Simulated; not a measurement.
Records of electronic-structure calculations.

```cif
data_nb2wcs3o
_symmetry_space_group_name_H-M 'P 1'
_symmetry_Int_Tables_number 1
_cell_length_a 3.1429
_cell_length_b 3.1429
_cell_length_c 52.9557
_cell_angle_alpha 90.000
_cell_angle_beta 90.000
_cell_angle_gamma 120.000
_cell_volume 453.01
loop_
_atom_site_label
_atom_site_type_symbol
_atom_site_fract_x
_atom_site_fract_y
_atom_site_fract_z
_atom_site_occupancy
S1 S 0.33333 0.66667 0.39467 1
W2 W 0.00000 0.00000 0.42403 1
S3 S 0.33333 0.66667 0.45337 1
S4 S 0.66667 0.33333 0.50867 1
Nb5 Nb 0.00000 0.00000 0.53990 1
C6 C 0.33333 0.66667 0.56296 1
Nb7 Nb 0.66667 0.33333 0.58607 1
O8 O 0.00000 0.00000 0.60533 1
_calc_subject 'The stack of 2H-WS2 under Nb2COS MXene, shifted by a third of the diagonal between two gates'
_calc_method 'plane-wave DFT, LDA, built-in PAW (and 1 further level or step)'
_calc_program 'unnamed code'
_calc_settings_of_one_run 'cutoff 420 eV, 54×54×1 k-mesh, Fermi-Dirac occupations, smearing width 0.02585 eV, 2 layers, stack of 2H-WS2 under Nb2COS MXene, shifted by a third of the diagonal, gates two, alike, added electrons 0, PAW set soft 2, distance from the layer to a gate 4.5 Å'
_calc_cost '11 runs, 53 min in all on 4 threads of Arm Neoverse V1, shared host (the runs of this entry)'
_calc_notes 'The program’s warnings: xc potential rough in thin density. The main runs have no spin polarisation; a magnetic state could lie lower and would change these results. Spin-orbit coupling is left out, which matters for the bands of elements this heavy. The MXene’s terminations sit over the metal atoms of its far layer; the site over carbon or nitrogen, which some compounds prefer, was not run.'
_calc_gap_with_uncharged_gates 'none'
_calc_gate_voltage_at_11x1e13_holes_per_cm2 '-3.98 V'
_calc_gate_voltage_at_6x1e13_electrons_per_cm2 '+2.20 V'
_calc_total_capacitance_near_9x1e13_holes_per_cm2 '4.48 µF/cm²'
```

[Logs are printed without paths, hosts, clocks, repeated set-up lines and the standing remarks that a program may print on its own settings, such as how far it seeks lower states.]

[Hosts, paths, dates, database ids (printed as entryN), source tags and the programs' standing remarks are cut or masked in the printed files.]

[Maps of the electrostatic potential energy from the program leave out the sawtooth potential of an applied field or a dipole correction, so their vacuum need not be flat; planar profiles and work functions include it.]
